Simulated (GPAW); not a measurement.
## Near-edge structure at the C K edge of rock-salt (TiC)₁₋ₓ(ZrC)ₓ at x = 0.125

What does the C K edge look like in rock-salt (TiC)₁₋ₓ(ZrC)ₓ at x = 0.125?

Main program and level: GPAW 26.7.0; X-ray absorption from dipole matrix elements to empty bands, plane-wave PAW PBE.

Most raw output is cut from this account.

## (1) The structure

The cell holds 16 atoms: 7 Ti, 8 C and 1 Zr. Its edges and angles: a = 6.186 Å, b = 6.186 Å, c = 6.186 Å, α = 60.0°, β = 60.0°, γ = 60.0°. 16-atom rock-salt cell, 1 of 8 Ti sites taken by Zr at random, lattice constants typed for the ends and interpolated (Vegard).

## (2) Relaxation

The cell was built by hand, so its atoms are relaxed first: near-edge features follow bond lengths closely.

File relax.py:

```python
import numpy as np
from ase import Atoms
from ase.parallel import parprint, paropen
from gpaw import GPAW, PW, FermiDirac, Mixer, MixerDif, setup_paths
from ase.optimize import BFGS

atoms = Atoms('TiCTiCTiCTiCTiCTiCZrCTiC',
    cell=[[0, 4.3745, 4.3745],
     [4.3745, 0, 4.3745],
     [4.3745, 4.3745, 0]],
    scaled_positions=[[0.001303, 0.001166, 0.995828],
     [0.751427, 0.25063, 0.249735],
     [0.002306, 0.99923, 0.499048],
     [0.748699, 0.249237, 0.748599],
     [0.999155, 0.501107, 0.00103],
     [0.747562, 0.746893, 0.25239],
     [0.00156, 0.498811, 0.496186],
     [0.748046, 0.749954, 0.746672],
     [0.495663, 0.000762, 0.001177],
     [0.251567, 0.251419, 0.25291],
     [0.499172, 0.000604, 0.498992],
     [0.249995, 0.248881, 0.752681],
     [0.502622, 0.497781, 0.002509],
     [0.25239, 0.749756, 0.248415],
     [0.498617, 0.504574, 0.502343],
     [0.253863, 0.746538, 0.750008]],
    pbc=True)
atoms.calc = GPAW(legacy_gpaw=True, mode=PW(500, force_complex_dtype=True), xc='PBE', setups={},
    kpts={'size': (4, 4, 4), 'gamma': True}, occupations=FermiDirac(0.08),
    charge=0, mixer=Mixer(0.1, 5, 50), maxiter=150,
    convergence={'density': 0.0001, 'eigenstates': 1e-6}, txt='relax.txt')
steps = []
opt = BFGS(atoms, logfile='-')
opt.attach(lambda: steps.append([atoms.get_potential_energy(), float(np.linalg.norm(atoms.get_forces(), axis=1).max())]))
done = opt.run(fmax=0.05, steps=30)
out = dict(done=bool(done), steps=steps, frac=atoms.get_scaled_positions().tolist())
import json
with paropen('out.json', 'w') as f:
    json.dump(out, f)
```

Launch:

```console
OMP_NUM_THREADS=1 mpirun -n 4 gpaw python relax.py
```

Elapsed: 5 min, on 4 MPI ranks of Arm Neoverse V2, shared host; peak memory 0.4 GiB; 20 min of CPU time.

In 5 steps the energy fell by 284 meV (energies extrapolated to zero smearing) and the largest force to 0.036 eV/Å. Atom 10 (C; the text counts from 1, the script from 0) is among those that moved most, by 0.07 Å.

## (3) The field without a hole

A plain self-consistent run shows whether there is a gap, which decides the set-up of the core-hole run.

File scf.py:

```python
import numpy as np
from ase import Atoms
from ase.parallel import parprint, paropen
from gpaw import GPAW, PW, FermiDirac, Mixer, MixerDif, setup_paths
from gpaw.test import gen
setup_paths.insert(0, '.')
gen('C', name='nch1s', xcname='PBE', corehole=(1, 0, 0), write_xml=True)
from gpaw.mpi import world
world.barrier()

atoms = Atoms('TiCTiCTiCTiCTiCTiCZrCTiC',
    cell=[[0, 4.3745, 4.3745],
     [4.3745, 0, 4.3745],
     [4.3745, 4.3745, 0]],
    scaled_positions=[[0.0004296, 0.9995581, 0.9997077],
     [0.7561819, 0.2440955, 0.2554868],
     [0.0003048, 0.9998752, 0.4998086],
     [0.7558214, 0.2441124, 0.7442947],
     [0.0003094, 0.4998055, 0.0000934],
     [0.7500963, 0.7499377, 0.2498293],
     [0.0003891, 0.4997957, 0.499786],
     [0.7559303, 0.7556591, 0.7440644],
     [0.499978, 0.9999812, 0.000082],
     [0.2444983, 0.2442921, 0.2556287],
     [0.5004975, 0.9997448, 0.4998861],
     [0.2499497, 0.2499159, 0.7500383],
     [0.5002718, 0.4997151, 0.0000368],
     [0.2445333, 0.7555559, 0.2554108],
     [0.5001455, 0.4998288, 0.5000442],
     [0.24463, 0.7554375, 0.7443514]],
    pbc=True)
atoms.calc = calc = GPAW(legacy_gpaw=True, mode=PW(500, force_complex_dtype=True), xc='PBE', setups={1: 'nch1s'},
    kpts={'size': (4, 4, 4), 'gamma': True}, occupations=FermiDirac(0.05),
    charge=0, mixer=Mixer(0.1, 5, 50), maxiter=150,
    convergence={'density': 0.0001, 'eigenstates': 1e-6}, txt='scf.txt')
energy = atoms.get_potential_energy() + calc.get_reference_energy()
ef = calc.get_fermi_level()
out = dict(energy=energy, fermi=ef, forces=atoms.get_forces().tolist())
parprint(f'all-electron energy {energy:.4f} eV, Fermi level {ef:.4f} eV')
ev = np.array([[calc.get_eigenvalues(k, s) for k in range(len(calc.get_ibz_k_points()))] for s in range(calc.get_number_of_spins())])
out['homo'], out['lumo'], out['counts'] = ev[ev < ef].max(), ev[ev > ef].min(), sorted(set((ev < ef).sum((0, 2)).tolist()))
out['filled'] = (ev[:, 0] < ef).sum(1).tolist()
import json
with paropen('out.json', 'w') as f:
    json.dump(out, f)
```

Launch:

```console
OMP_NUM_THREADS=1 mpirun -n 4 gpaw python scf.py
```

The job ended after 91 s (4 MPI ranks; peak memory 0.4 GiB).

The mesh shows no gap, so the system is treated as a metal and the core electron is put at the Fermi level (neutral cell).

## (4) Cell without a hole, the energy reference

The photon energy needs a difference of total energies, so the cell and mesh of the coming hole run are first run without a hole.

Changes to scf.py since step 3:

```diff
@@ -32,3 +32,3 @@
 atoms.calc = calc = GPAW(legacy_gpaw=True, mode=PW(500, force_complex_dtype=True), xc='PBE', setups={1: 'nch1s'},
-    kpts={'size': (4, 4, 4), 'gamma': True}, occupations=FermiDirac(0.05),
+    kpts={'size': (4, 4, 4), 'gamma': True}, occupations=FermiDirac(0.1),
     charge=0, mixer=Mixer(0.1, 5, 50), maxiter=150,
```

The job ended after 1.7 min (4 MPI ranks; peak memory 0.4 GiB; 6.7 min of CPU time).

Reference energy: -268822.999 eV with the cores included.

## (5) Spectrum with XCH, C atom 2

The holes are 6.2 Å apart. In GPAW the data set carries the hole's charge, so charge=0 means a charged cell and charge=-1 a neutral one. The excited electron is kept in the cell, where it fills the lowest empty states and screens the hole. After the field has converged, empty bands are computed with the density fixed and the dipole matrix elements are summed.

The absorber has 1 Ti at 2.14 Å, 4 Ti at 2.19 Å and 1 Zr at 2.24 Å (distorted octahedral).

File xas.py:

```python
import numpy as np
from ase import Atoms
from ase.parallel import parprint, paropen
from gpaw import GPAW, PW, FermiDirac, Mixer, MixerDif, setup_paths
from gpaw.test import gen
setup_paths.insert(0, '.')
gen('C', name='fch1s', xcname='PBE', corehole=(1, 0, 1), write_xml=True)
from gpaw.mpi import world
world.barrier()

atoms = Atoms('TiCTiCTiCTiCTiCTiCZrCTiC',
    cell=[[0, 4.3745, 4.3745],
     [4.3745, 0, 4.3745],
     [4.3745, 4.3745, 0]],
    scaled_positions=[[0.0004296, 0.9995581, 0.9997077],
     [0.7561819, 0.2440955, 0.2554868],
     [0.0003048, 0.9998752, 0.4998086],
     [0.7558214, 0.2441124, 0.7442947],
     [0.0003094, 0.4998055, 0.0000934],
     [0.7500963, 0.7499377, 0.2498293],
     [0.0003891, 0.4997957, 0.499786],
     [0.7559303, 0.7556591, 0.7440644],
     [0.499978, 0.9999812, 0.000082],
     [0.2444983, 0.2442921, 0.2556287],
     [0.5004975, 0.9997448, 0.4998861],
     [0.2499497, 0.2499159, 0.7500383],
     [0.5002718, 0.4997151, 0.0000368],
     [0.2445333, 0.7555559, 0.2554108],
     [0.5001455, 0.4998288, 0.5000442],
     [0.24463, 0.7554375, 0.7443514]],
    pbc=True)
atoms.calc = calc = GPAW(legacy_gpaw=True, mode=PW(500, force_complex_dtype=True), xc='PBE', setups={1: 'fch1s'},
    kpts={'size': (4, 4, 4), 'gamma': True}, occupations=FermiDirac(0.1),
    charge=-1, mixer=Mixer(0.1, 5, 50), maxiter=150,
    convergence={'density': 0.0001, 'eigenstates': 1e-6}, txt='scf.txt')
energy = atoms.get_potential_energy() + calc.get_reference_energy()
ef = calc.get_fermi_level()
out = dict(energy=energy, fermi=ef, forces=atoms.get_forces().tolist())
parprint(f'all-electron energy {energy:.4f} eV, Fermi level {ef:.4f} eV')
ev = np.array([[calc.get_eigenvalues(k, s) for k in range(len(calc.get_ibz_k_points()))] for s in range(calc.get_number_of_spins())])
out['homo'], out['lumo'], out['counts'] = ev[ev < ef].max(), ev[ev > ef].min(), sorted(set((ev < ef).sum((0, 2)).tolist()))
out['filled'] = (ev[:, 0] < ef).sum(1).tolist()

from ase.units import Ha
from gpaw.xas import dipole_matrix_elements
nb = int(calc.get_number_of_electrons() / 2) + 128
top, nb = nb, nb + 8 + nb // 12
nscf = calc.fixed_density(kpts={'size': (6, 6, 6), 'gamma': True}, nbands=nb,
    convergence={'bands': top, 'eigenstates': 5e-3}, maxiter=60, txt='nscf.txt')
cell = atoms.cell.array
ops = [cell.T @ U.T @ np.linalg.inv(cell.T) for U in nscf.wfs.kd.symmetry.op_scc]
E = np.arange(-6, 30, 0.1)
fwhm = np.interp(E, [4, 25], [0.9, 3.5])
Y, X, zero, highest = 0, 0, 1e9, 1e9
for spin in range(nscf.get_number_of_spins()):
    wfs = nscf.wfs
    mine = wfs.bd.get_slice()  # this rank's bands
    A = dipole_matrix_elements(wfs.setups[1])
    eps = np.zeros((wfs.kd.nibzkpts, nb))
    d = np.zeros((3, A.shape[1], wfs.kd.nibzkpts, nb), complex)
    for kpt in wfs.kpt_u:
        if kpt.s == spin and 1 in kpt.P_ani:
            eps[kpt.k, mine] = kpt.eps_n * Ha
            d[:, :, kpt.k, mine] = (kpt.weight * wfs.nspins / 2) ** 0.5 * np.inner(A, kpt.P_ani[1])
    world.sum(eps)
    world.sum(d)
    T = np.einsum('amkn,bmkn->abkn', d, d.conj()).real
    T = sum(np.einsum('ai,ijkn,bj->abkn', R, T, R) for R in ops) / len(ops)
    empty = eps > ef
    zero, highest = min(zero, eps[empty].min()), min(highest, eps[:, top - 1].min())
    lines = [(eps, T, empty)] if spin == 0 else lines + [(eps, T, empty)]
for eps, T, empty in lines:
    f = np.einsum('aakn->akn', T).reshape(3, -1)
    x = eps.ravel() - zero
    w = np.interp(x, E, fwhm) / 2.35482
    g = np.exp(-0.5 * ((E[:, None] - x) / w) ** 2) / (w * (2 * np.pi) ** 0.5)
    Y = Y + (f * empty.ravel()) @ g.T
    X = X + (f * ~empty.ravel()) @ g.T
out.update(E=E.round(2).tolist(), xas=Y.tolist(), xes=X.tolist(), zero=zero, valid=highest - zero, nk=len(eps), nb=nb)
for i in range(0, len(E), 10):
    parprint(f'{E[i]:7.2f}', *(f'{v:10.3e}' for v in Y[:, i]))
import json
with paropen('out.json', 'w') as f:
    json.dump(out, f)
```

Launch:

```console
OMP_NUM_THREADS=1 mpirun -n 4 gpaw python xas.py
```

Run time: 8.3 min. Hardware: 4 MPI ranks; peak memory 1.1 GiB; 33 min of CPU time.

The C K spectrum, C atom 2, excited-electron core hole (neutral cell) (energy from the lowest empty level; intensity scaled to a mean of 1 over the first 20 eV):

```csv
E (eV),isotropic,ε ∥ x,ε ∥ y
-2.0,0.00,0.00,0.00
-1.5,0.00,0.00,0.00
-1.0,0.00,0.00,0.01
-0.5,0.07,0.06,0.10
0.0,0.36,0.33,0.43
0.5,0.69,0.64,0.78
1.0,0.82,0.75,0.97
1.5,1.01,0.84,1.34
2.0,1.34,1.09,1.83
2.5,1.70,1.60,1.91
3.0,2.09,2.33,1.64
3.5,1.79,2.13,1.12
4.0,1.62,1.99,0.89
4.5,1.46,1.84,0.69
5.0,1.08,1.25,0.72
5.5,1.08,1.15,0.93
6.0,1.12,1.33,0.71
6.5,0.92,1.24,0.29
7.0,0.59,0.79,0.19
7.5,0.37,0.31,0.48
8.0,0.42,0.12,1.01
8.5,0.57,0.13,1.44
9.0,0.68,0.22,1.58
9.5,0.75,0.40,1.46
10.0,0.82,0.64,1.18
10.5,0.88,0.86,0.93
11.0,0.95,1.01,0.83
11.5,1.05,1.13,0.90
12.0,1.24,1.32,1.10
12.5,1.51,1.59,1.33
13.0,1.72,1.84,1.49
13.5,1.77,1.91,1.49
14.0,1.62,1.75,1.37
14.5,1.37,1.46,1.21
15.0,1.12,1.13,1.09
15.5,0.90,0.85,1.02
16.0,0.74,0.64,0.93
16.5,0.62,0.52,0.82
17.0,0.54,0.47,0.68
17.5,0.51,0.48,0.57
18.0,0.51,0.51,0.48
18.5,0.50,0.54,0.44
19.0,0.50,0.54,0.41
19.5,0.48,0.51,0.40
20.0,0.45,0.47,0.40
20.5,0.42,0.43,0.40
21.0,0.39,0.39,0.39
21.5,0.36,0.36,0.37
22.0,0.33,0.33,0.34
22.5,0.31,0.31,0.31
23.0,0.29,0.29,0.28
23.5,0.28,0.28,0.26
24.0,0.28,0.28,0.26
24.5,0.29,0.30,0.27
25.0,0.31,0.32,0.30
25.5,0.36,0.37,0.36
26.0,0.44,0.44,0.44
26.5,0.53,0.52,0.54
27.0,0.63,0.62,0.65
27.5,0.72,0.71,0.75
28.0,0.81,0.80,0.83
28.5,0.88,0.88,0.88
29.0,0.93,0.94,0.92
29.5,0.96,0.98,0.94
```

Main maxima below 24 eV (height): 3.1 eV (2.09), 5.9 eV (1.13) and 13.4 eV (1.77). A K edge sees empty p states; the first features are C p mixed into the empty d states of the Ti and Zr neighbours, and the broad ones above probably into the cations' higher empty bands.

The total-energy difference is 287.95 eV. One term is added: -6.71 eV, since the hole is spin-paired here and a spin-polarised one costs that much less in the free atom (computed apart). The photon energy is then 281.24 eV. The functional leaves an error of a few eV in such absolute values.

## (6) Reference energy of the cell

The absorbing element, whose data set is made anew, changes for the next run, so it gets a reference energy of its own.

Changes to scf.py since step 4:

```diff
@@ -6,3 +6,3 @@
 setup_paths.insert(0, '.')
-gen('C', name='nch1s', xcname='PBE', corehole=(1, 0, 0), write_xml=True)
+gen('Ti', name='nch1s', xcname='PBE', corehole=(1, 0, 0), write_xml=True)
 from gpaw.mpi import world
@@ -31,3 +31,3 @@
     pbc=True)
-atoms.calc = calc = GPAW(legacy_gpaw=True, mode=PW(500, force_complex_dtype=True), xc='PBE', setups={1: 'nch1s'},
+atoms.calc = calc = GPAW(legacy_gpaw=True, mode=PW(500, force_complex_dtype=True), xc='PBE', setups={0: 'nch1s'},
     kpts={'size': (4, 4, 4), 'gamma': True}, occupations=FermiDirac(0.1),
```

Launch:

```console
OMP_NUM_THREADS=1 mpirun -n 4 gpaw python scf.py
```

Wall time 1.7 min (4 MPI ranks); peak memory 0.4 GiB.

Reference energy: -268822.999 eV with the cores included.

## (7) Spectrum with XCH, Ti atom 1

The holes are 6.2 Å apart. The excited electron is kept in the cell, where it fills the lowest empty states and screens the hole. After the field has converged, empty bands are computed with the density fixed and the dipole matrix elements are summed.

The absorber has 6 C at 2.19 Å (octahedral).

Changes to xas.py since step 5:

```diff
@@ -6,3 +6,3 @@
 setup_paths.insert(0, '.')
-gen('C', name='fch1s', xcname='PBE', corehole=(1, 0, 1), write_xml=True)
+gen('Ti', name='fch1s', xcname='PBE', corehole=(1, 0, 1), write_xml=True)
 from gpaw.mpi import world
@@ -31,3 +31,3 @@
     pbc=True)
-atoms.calc = calc = GPAW(legacy_gpaw=True, mode=PW(500, force_complex_dtype=True), xc='PBE', setups={1: 'fch1s'},
+atoms.calc = calc = GPAW(legacy_gpaw=True, mode=PW(500, force_complex_dtype=True), xc='PBE', setups={0: 'fch1s'},
     kpts={'size': (4, 4, 4), 'gamma': True}, occupations=FermiDirac(0.1),
@@ -52,3 +52,3 @@
 E = np.arange(-6, 30, 0.1)
-fwhm = np.interp(E, [4, 25], [0.9, 3.5])
+fwhm = np.interp(E, [4, 25], [0.94, 3.5])
 Y, X, zero, highest = 0, 0, 1e9, 1e9
@@ -57,3 +57,3 @@
     mine = wfs.bd.get_slice()  # this rank's bands
-    A = dipole_matrix_elements(wfs.setups[1])
+    A = dipole_matrix_elements(wfs.setups[0])
     eps = np.zeros((wfs.kd.nibzkpts, nb))
@@ -61,5 +61,5 @@
     for kpt in wfs.kpt_u:
-        if kpt.s == spin and 1 in kpt.P_ani:
+        if kpt.s == spin and 0 in kpt.P_ani:
             eps[kpt.k, mine] = kpt.eps_n * Ha
-            d[:, :, kpt.k, mine] = (kpt.weight * wfs.nspins / 2) ** 0.5 * np.inner(A, kpt.P_ani[1])
+            d[:, :, kpt.k, mine] = (kpt.weight * wfs.nspins / 2) ** 0.5 * np.inner(A, kpt.P_ani[0])
     world.sum(eps)
```

Launch:

```console
OMP_NUM_THREADS=1 mpirun -n 4 gpaw python xas.py
```

Wall time 8.5 min (4 MPI ranks); peak memory 1.1 GiB; 34 min of CPU time.

The Ti K spectrum, Ti atom 1, excited-electron core hole (neutral cell) (energy from the lowest empty level; intensity scaled to a mean of 1 over the first 20 eV):

```csv
E (eV),isotropic,ε ∥ x,ε ∥ z
-2.0,0.00,0.00,0.00
-1.5,0.00,0.00,0.00
-1.0,0.00,0.00,0.00
-0.5,0.03,0.03,0.03
0.0,0.13,0.12,0.13
0.5,0.17,0.16,0.19
1.0,0.12,0.11,0.13
1.5,0.11,0.11,0.11
2.0,0.15,0.15,0.15
2.5,0.20,0.18,0.24
3.0,0.30,0.25,0.38
3.5,0.35,0.32,0.42
4.0,0.29,0.28,0.32
4.5,0.31,0.30,0.34
5.0,0.45,0.47,0.40
5.5,0.56,0.59,0.49
6.0,0.52,0.53,0.51
6.5,0.36,0.35,0.37
7.0,0.17,0.17,0.19
7.5,0.10,0.09,0.10
8.0,0.13,0.13,0.13
8.5,0.24,0.24,0.23
9.0,0.38,0.38,0.37
9.5,0.57,0.59,0.54
10.0,0.81,0.85,0.74
10.5,1.03,1.08,0.91
11.0,1.12,1.18,1.01
11.5,1.12,1.15,1.05
12.0,1.13,1.13,1.13
12.5,1.28,1.25,1.33
13.0,1.55,1.51,1.62
13.5,1.83,1.80,1.89
14.0,2.00,1.97,2.06
14.5,1.99,1.94,2.10
15.0,1.91,1.83,2.07
15.5,1.86,1.78,2.04
16.0,1.92,1.85,2.05
16.5,2.04,2.02,2.10
17.0,2.17,2.19,2.13
17.5,2.22,2.28,2.10
18.0,2.16,2.25,1.99
18.5,2.02,2.12,1.83
19.0,1.83,1.92,1.66
19.5,1.65,1.71,1.52
20.0,1.48,1.52,1.42
20.5,1.35,1.36,1.34
21.0,1.24,1.23,1.28
21.5,1.15,1.12,1.21
22.0,1.07,1.03,1.14
22.5,1.00,0.96,1.07
23.0,0.95,0.91,1.01
23.5,0.91,0.88,0.97
24.0,0.89,0.87,0.94
24.5,0.90,0.89,0.92
25.0,0.93,0.93,0.94
25.5,1.00,1.00,0.99
26.0,1.08,1.09,1.07
26.5,1.19,1.19,1.17
27.0,1.29,1.29,1.27
27.5,1.37,1.37,1.35
28.0,1.42,1.42,1.41
28.5,1.43,1.43,1.44
29.0,1.42,1.42,1.44
29.5,1.40,1.39,1.42
```

Main maxima below 29 eV (height): 0.4 eV (0.17), 3.5 eV (0.35), 5.6 eV (0.56), 14.2 eV (2.01), 17.5 eV (2.22) and 28.5 eV (1.43). A K edge sees empty p states. The first eV above the zero hold little dipole weight, as the lowest empty bands are of d character; the main edge, of 4p character, rises through 0.6 near 10 eV above the zero.

The total-energy difference is 4983.48 eV. One term is added: -22.82 eV, since the hole is spin-paired here and a spin-polarised one costs that much less in the free atom (computed apart). The photon energy is then 4960.66 eV. The tabulated edge of the element is 4966 eV. The functional leaves an error of a few eV in such absolute values.

## (8) Outcome

```json
{"absorber and edge": "C K, atom 2 of the ground-state input (counted from 1)", "surroundings": "1 Ti at 2.14 Å, 4 Ti at 2.19 Å and 1 Zr at 2.24 Å (distorted octahedral)", "highest intensity below 16 eV": "3.1 eV above the zero, height 2.09", "photon energy of the zero, with the added terms": "281.2 eV (raw 287.9 eV; uncertain by a few eV)"}
```

**Reading.** The C K edge of atom 2, with 1 Ti at 2.14 Å, 4 Ti at 2.19 Å and 1 Zr at 2.24 Å (distorted octahedral), has its highest intensity of the first 16 eV at 3.1 eV above the zero, near 284 eV in photon energy (uncertain by a few eV), 2.1 times the mean level of the first 20 eV (Gaussian full width 0.9 eV up to 4 eV, rising linearly to 3.5 eV at 25 eV). At the C K edge of atom 2 polarisation matters most near 8.8 eV, where the curves differ by 1.4 on this scale. The holes are only 6.2 Å apart, so the shape is probably not converged with cell size; no larger cell was run here.

[Logs are printed without paths, hosts, clocks, repeated set-up lines and the standing remarks that a program may print on its own settings, such as how far it seeks lower states.]

[Hosts, paths, dates, database ids (printed as entryN), source tags and the programs' standing remarks are cut or masked in the printed files.]

[Lists of maxima count a maximum above −3 eV only where it reaches 4 % of the highest in the window and stands out from its surroundings by 2 % of it (1.5 % where it reaches 55 %); shoulders and weaker maxima are passed over, and of the rest the first, up to two pre-edge ones and the few strongest are named.]
